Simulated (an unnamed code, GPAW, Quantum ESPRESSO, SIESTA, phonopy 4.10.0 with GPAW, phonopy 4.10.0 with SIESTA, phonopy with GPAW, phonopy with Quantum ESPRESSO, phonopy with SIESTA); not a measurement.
# Y2C (P-3m1): zone-centre modes from displaced atoms, part 2 of 2

Wanted: relaxed cell and Γ modes of Y2C (P-3m1), from more than one program.

unnamed code; DFT LDA, scalar-relativistic, plane waves, PAW (first level; the others are named where they enter).

So far, highest optical zone-centre mode (no LO-TO term) (cm⁻¹): step 6 (reference phonons by linear response, LDA) 427; step 9 (from forces to phonons, Quantum ESPRESSO LDA) 428.

### Step 13. From forces to phonons, SIESTA LDA TZP

Input file phonons.py:

```python
import numpy as np
import phonopy

ph = phonopy.load('phonopy_disp.yaml', produce_fc=False, is_nac=False)
f = np.load('forces.npy')
ph.forces = f - f.mean(axis=1, keepdims=True)
ph.produce_force_constants()
ph.symmetrize_force_constants()
ph.run_qpoints([[0, 0, 0]])
print('THz', np.round(ph.qpoints.frequencies[0], 3))
ph.set_irreps([0, 0, 0], degeneracy_tolerance=0.05)
ph.show_irreps()
```

Started as:

```
> python phonons.py
```

Worked out from the results:

* highest optical zone-centre mode (no LO-TO term): 436.9 cm⁻¹
* lowest optical zone-centre mode: 139.3 cm⁻¹

No LO-TO term; unit eigenvectors of the mass-weighted matrix. The modes at Γ (shares of kinetic energy by element, %):

```
mode  frequency (cm⁻¹)  C %  Y %
   1               0.0    6   94
   2               0.0    6   94
   3               0.0    6   94
   4             139.3    0  100
   5             139.3    0  100
   6             215.9    0  100
   7             329.1   94    6
   8             436.9   94    6
   9             436.9   94    6
```

The highest optical mode goes from 427 cm⁻¹ in the first level to 437 cm⁻¹ in the same cell.

### Step 14. The two compared: unnamed-code LDA and SIESTA LDA TZP

Modes are paired by rank here, not by symmetry.

Numbers from this step:

```yaml
root_mean_square_difference: 8.93 cm⁻¹
largest_difference: 16.3 cm⁻¹
```

Mode numbers are those of the first run; the acoustic modes at Γ are left out. Frequencies side by side, by row:

```
q (reciprocal lattice)  mode  unnamed LDA (cm⁻¹)  SIESTA LDA TZP (cm⁻¹)
                 0 0 0     4              138.4                  139.3
                 0 0 0     5              138.4                  139.3
                 0 0 0     6              212.6                  215.9
                 0 0 0     7              312.8                  329.1
                 0 0 0     8              426.9                  436.9
                 0 0 0     9              426.9                  436.9
```

The largest difference on the solved modes is 16.3 cm⁻¹, 3.8 % of the first level's highest frequency, between 313 and 329 cm⁻¹ as paired by rank.

### Step 15. Relaxing the atoms, GPAW LDA szp(dzp)

The cell is kept, and the atoms are brought to rest at this level, so that the force constants belong to its own geometry. Atomic orbitals (szp(dzp)) on a grid make a smaller and less complete basis than plane waves.

This step: DFT LDA, scalar-relativistic, numerical atomic orbitals (szp(dzp)), GPAW PAW setups (GPAW 26.7.0).

Input file relax.py:

```python
import os
import numpy as np
from ase.io import read, write
from gpaw import GPAW, FermiDirac
from ase.constraints import FixSymmetry
from ase.optimize import BFGS

def calculator(label):
    return GPAW(mode='lcao', basis='szp(dzp)', h=0.2, xc='LDA', kpts={'size': (12, 12, 1), 'gamma': True},
                occupations=FermiDirac(0.1), convergence={'density': 1e-7}, maxiter=200, txt=label + '.txt')

atoms = read('POSCAR')
atoms.set_constraint(FixSymmetry(atoms, symprec=1e-3))
atoms.calc = calculator('relax')
opt = BFGS(atoms, trajectory='relax.traj')
if not opt.run(fmax=0.002, steps=80):
    raise RuntimeError('relaxation not converged')
print('cell', atoms.cell.cellpar().round(4), 'volume per atom', round(atoms.get_volume() / len(atoms), 4))
```

Input file POSCAR:

```
C  Y 
 1.0000000000000000
     3.4633781696671160    0.0000000000000000   -0.0000000000000000
    -1.7316890848335580    2.9993734778441747    0.0000000000000000
    -0.0000000000000000    0.0000000000000000   28.6000000000000014
 C   Y  
   1   2
Direct
 -0.0000000000000000 -0.0000000000000000  0.3496503497000000
  0.3333333333333334  0.6666666666666667  0.3963553725597050
  0.6666666666666667  0.3333333333333334  0.3029453268402950
```

Started as:

```
> mpirun -n 2 gpaw python relax.py
```

Step by step:

```
step  energy less that of the first step (eV)  largest force (eV/Å)
   1                                   0.0000                0.1511
   2                                  -0.0006                0.1186
   3                                  -0.0015                0.0010
```

The atoms that moved most (Å):

```
atom     dx     dy      dz  length
  Y2  0.000  0.000   0.010   0.010
  Y3  0.000  0.000  -0.010   0.010
```

The relaxed structure:

```xyz
3
Lattice="3.4634 0.0000 0.0000 -1.7317 2.9994 0.0000 0.0000 0.0000 28.6000" Properties=species:S:1:pos:R:3
C     0.0000    0.0000   10.0000
Y     0.0000    1.9996   11.3458
Y     1.7317    0.9998    8.6542
```

The free energy falls by 0.5 meV an atom, and the optimiser's largest gradient ends at 9.6e-4 eV/Å.

### Step 16. Displaced cells, GPAW LDA szp(dzp)

Input file forces.py:

```python
import os
import numpy as np
from ase.io import read, write
from gpaw import GPAW, FermiDirac
from glob import glob
from ase.parallel import parprint, world

def calculator(label):
    return GPAW(mode='lcao', basis='szp(dzp)', h=0.2, xc='LDA', kpts={'size': (12, 12, 1), 'gamma': True},
                occupations=FermiDirac(0.1), convergence={'density': 1e-7}, maxiter=200, txt=label + '.txt')

forces = []
for name in sorted(glob('POSCAR-*')):
    atoms = read(name, format='vasp')
    atoms.calc = calculator(name.replace('POSCAR', 'disp'))
    forces.append(atoms.get_forces())
    parprint(name, 'energy', round(atoms.get_potential_energy(), 6), 'eV  largest force', round(float(abs(forces[-1]).max()), 5), 'eV/A', flush=True)
if world.rank == 0:
    np.save('forces.npy', np.array(forces))
```

Input file POSCAR:

```
C  Y 
 1.0000000000000000
     3.4633781976252305    0.0000000000000000    0.0000000000000000
    -1.7316890988126152    2.9993735020566117    0.0000000000000000
     0.0000000000000000    0.0000000000000000   28.5999999999999979
 C   Y  
   1   2
Direct
  0.0000000000000000  0.0000000000000000  0.3496503000000001
  0.3333333333333333  0.6666666666666666  0.3967059500000000
  0.6666666666666665  0.3333333333333333  0.3025946500000001
```

Input file displace.py:

```python
import phonopy
from phonopy.interface.calculator import read_crystal_structure, write_supercells_with_displacements

cell, info = read_crystal_structure('POSCAR', interface_mode='vasp')
ph = phonopy.Phonopy(cell, supercell_matrix=[1, 1, 1], primitive_matrix='P')
ph.generate_displacements(distance=0.01)
write_supercells_with_displacements('vasp', ph.supercell, ph.supercells_with_displacements)
ph.save('phonopy_disp.yaml')
print(len(ph.supercells_with_displacements), 'displaced supercells of', len(ph.supercell), 'atoms')
```

Started as:

```
> python displace.py
> mpirun -n 2 gpaw python forces.py
```

The largest force components lie between 0.030 and 0.091 eV/Å.

### Step 17. Force constants by phonopy, GPAW LDA szp(dzp)

phonons.py is that of step 13.

Started as:

```
> python phonons.py
```

Numbers from this step:

- highest optical zone-centre mode (no LO-TO term): 396.5 cm⁻¹
- lowest optical zone-centre mode: 134.2 cm⁻¹

No LO-TO term; unit eigenvectors of the mass-weighted matrix. The modes at Γ (shares of kinetic energy by element, %):

```
mode  frequency (cm⁻¹)  C %  Y %
   1               0.0    6   94
   2               0.0    6   94
   3               0.0    6   94
   4             134.2    0  100
   5             134.2    0  100
   6             215.6    0  100
   7             303.7   94    6
   8             396.5   94    6
   9             396.5   94    6
```

The highest optical mode goes from 427 cm⁻¹ in the first level to 397 cm⁻¹ in the same cell.

### Step 18. Side by side: unnamed-code LDA and GPAW LDA szp(dzp)

Numbers from this step:

| Item | Value |
| --- | --- |
| root-mean-square difference | 18.14 cm⁻¹ |
| largest difference | 30.38 cm⁻¹ |

Mode numbers are those of the first run; the acoustic modes at Γ are left out. Frequencies side by side, by row:

```
q (reciprocal lattice)  mode  unnamed LDA (cm⁻¹)  GPAW LDA szp(dzp) (cm⁻¹)
                 0 0 0     4              138.4                     134.2
                 0 0 0     5              138.4                     134.2
                 0 0 0     6              212.6                     215.6
                 0 0 0     7              312.8                     303.7
                 0 0 0     8              426.9                     396.5
                 0 0 0     9              426.9                     396.5
```

The largest difference on the solved modes is 30.4 cm⁻¹, 7.1 % of the first level's highest frequency, between 427 and 397 cm⁻¹ as paired by rank.

### Step 19. The ladder

Results are set side by side.

Optical modes at the zone centre, no LO-TO term. Levels:

```
                          level  volume (Å³/atom)  highest (cm⁻¹)  median (cm⁻¹)  lowest optical (cm⁻¹)  imaginary modes  CPU time (s)
                    unnamed LDA             99.03           426.9          262.7                  138.4                0         166.3
Quantum ESPRESSO LDA JTH PAW 50             99.03           427.9          263.1                  138.7                0             -
                 SIESTA LDA TZP             99.03           436.9          272.5                  139.3                0             -
              GPAW LDA szp(dzp)             99.03           396.5          259.7                  134.2                0             -
```

The highest mode spans 396.5 to 436.9 cm⁻¹ over the rows.

### Step 20. Results

| Item | Value |
| --- | --- |
| space group after relaxation | P-3m1 |
| area per atom | 3.46 Å² |
| highest and lowest optical mode, unnamed-code LDA | 427 and 138 cm⁻¹ |
| highest and lowest optical mode, Quantum ESPRESSO LDA JTH PAW 50 | 428 and 139 cm⁻¹ |
| highest and lowest optical mode, SIESTA LDA TZP | 437 and 139 cm⁻¹ |
| highest and lowest optical mode, GPAW LDA szp(dzp) | 396 and 134 cm⁻¹ |
| highest optical zone-centre mode (no LO-TO term) (first level) | 426.9 cm⁻¹ |

With unnamed-code LDA the optical modes of Y2C at the zone centre run from 138 to 427 cm⁻¹, so it is stable at Γ. In the first level's cell, Quantum ESPRESSO LDA JTH PAW 50 misses unnamed-code LDA by 0.17 %, and GPAW LDA szp(dzp), the farthest, misses it by 4.2 % of its highest frequency (root mean square). Of the further levels Quantum ESPRESSO LDA JTH PAW 50 and SIESTA LDA TZP stand closest, 1.9 % apart by the same measure. Where modes are paired by rank, a crossing of modes can hide larger changes than these shares show. No row of the table has an imaginary mode at the zone centre; other wavevectors were not solved. These are harmonic frequencies at zero temperature: anharmonic shifts and linewidths and thermal expansion are left out. The sheet is repeated along c with vacuum between and no cut of the Coulomb interaction. In a metal the frequencies hang on the k mesh and the smearing, most of all near Kohn anomalies. The sheet was typed on a prototype. The electrons are smeared by 0.1 eV in the forces, which acts like an electron temperature; in a metal or semimetal, modes can move by several per cent with it and with the k mesh.

[Host names and launcher messages were left out of these logs when they were recorded.]

[Logs are printed without paths, hosts, clocks, repeated set-up lines and the standing remarks that a program may print on its own settings, such as how far it seeks lower states.]

[Hosts, paths, dates, database ids (printed as entryN), source tags and the programs' standing remarks are cut or masked in the printed files.]

[This study's Quantum ESPRESSO runs used version 7.5.]
